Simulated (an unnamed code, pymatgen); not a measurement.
## Indexing a powder pattern

Radiation: Ag Kα (mean) X-rays, λ = 0.560885 Å. One phase. Its formula is CuPb2S2Br2.

Calculated pattern (pymatgen): kinematic powder X-ray diffraction, neutral independent atoms without anomalous dispersion, Lorentz-polarisation factor of an unpolarised beam without monochromator, no thermal factor. Listed are lines of intensity 0.5 or more between 1° and 20°.

```
2θ (°)   d (Å)      I
 7.071  4.5477   60.7
 8.331  3.8607    2.0
 9.207  3.4943   80.0
 9.561  3.3649   18.0
10.432  3.0847   16.4
12.429  2.5907   47.5
12.695  2.5367  100.0
13.538  2.3794   65.6
15.289  2.1082   19.7
15.769  2.0443    2.8
15.916  2.0256    2.4
16.109  2.0015    5.9
16.396  1.9667   37.6
16.707  1.9304   18.4
18.417  1.7524   33.6
18.473  1.7472    0.6
19.190  1.6825   25.2
19.284  1.6744    6.6
```

Q: What are the crystal system, the lattice parameters and the possible space groups?

The lines index on tetragonal axes, where 1/d² = (h² + k²)/a² + l²/c². Least squares over the listed lines gives 1/a² = 0.044158 and 1/c² = 0.004193 Å⁻².

| 2θ (°) | 1/d² obs | hkl | 1/d² calc |
| --- | --- | --- | --- |
| 7.071 | 0.04835 | 101 | 0.04835 |
| 8.331 | 0.06709 | 004 | 0.06709 |
| 9.207 | 0.08190 | 103 | 0.08190 |
| 9.561 | 0.08831 | 110 | 0.08832 |
| 10.432 | 0.10509 | 112 | 0.10509 |
| 12.429 | 0.14900 | 105 | 0.14899 |
| 12.695 | 0.15542 | 114 | 0.15541 |
| 13.538 | 0.17664 | 200 | 0.17663 |
| 15.289 | 0.22500 | 211 | 0.22499 |
| 15.769 | 0.23926 | 116 | 0.23927 |
| 15.916 | 0.24371 | 204 | 0.24372 |
| 16.109 | 0.24962 | 107 | 0.24962 |
| 16.396 | 0.25853 | 213 | 0.25853 |
| 16.707 | 0.26836 | 008 | 0.26836 |
| 18.417 | 0.32561 | 215 | 0.32562 |
| 18.473 | 0.32758 | 206 | 0.32759 |
| 19.190 | 0.35326 | 220 | 0.35327 |
| 19.284 | 0.35670 | 118 | 0.35668 |

Cell: a = 4.7588 Å, c = 15.4429 Å; volume 349.7 Å³.

All indices obey h+k+l=2n, so the lattice is body-centred (I). The space group sets no further condition on zones or rows. Absences alone leave I4, I-4, I4/m, I422, I4mm, I-4m2, I-42m and I4/mmm; intensities must choose among them. The listed lines don't settle it: they also obey conditions that the true group lacks (for one, 00l: l=4n), since the lines that break them are weak, overlapped or out of range. Groups such as I4_1 and I4_122, each with conditions of its own, can't be excluded from this list.

In the model, 2 formula units of CuPb2S2Br2 fill the cell, 25.0 Å³ a site, density 6.67 g/cm³.

The pattern was computed from this structure, CuPb₂S₂Br₂, I4/mmm (no. 139):

```csv
site,atom,x,y,z
4e,Pb,1/2,1/2,0.1224
4d,Br,1/2,0,1/4
2a,Cu,0,0,0
4c,S,1/2,0,0
```

A made-up structure: cell and coordinates come from a PBEsol relaxation of a made-up starting structure.

Wall times of the underlying runs (CuPb2S2Br2), all on 4 threads of Arm Neoverse V1, shared host:

| program | run | level | atoms | k-mesh | cutoff | wall time |
| --- | --- | --- | --- | --- | --- | --- |
| pymatgen | X-ray powder pattern | – | – | – | – | 1.5 s |
| unnamed code | cell relaxation | PBEsol, spin-polarised | 7 | 8×8×8 | 420 eV | 84 s |

[Logs are printed without paths, hosts, clocks, repeated set-up lines and the standing remarks that a program may print on its own settings, such as how far it seeks lower states.]

[A formula made up here can match a known compound.]
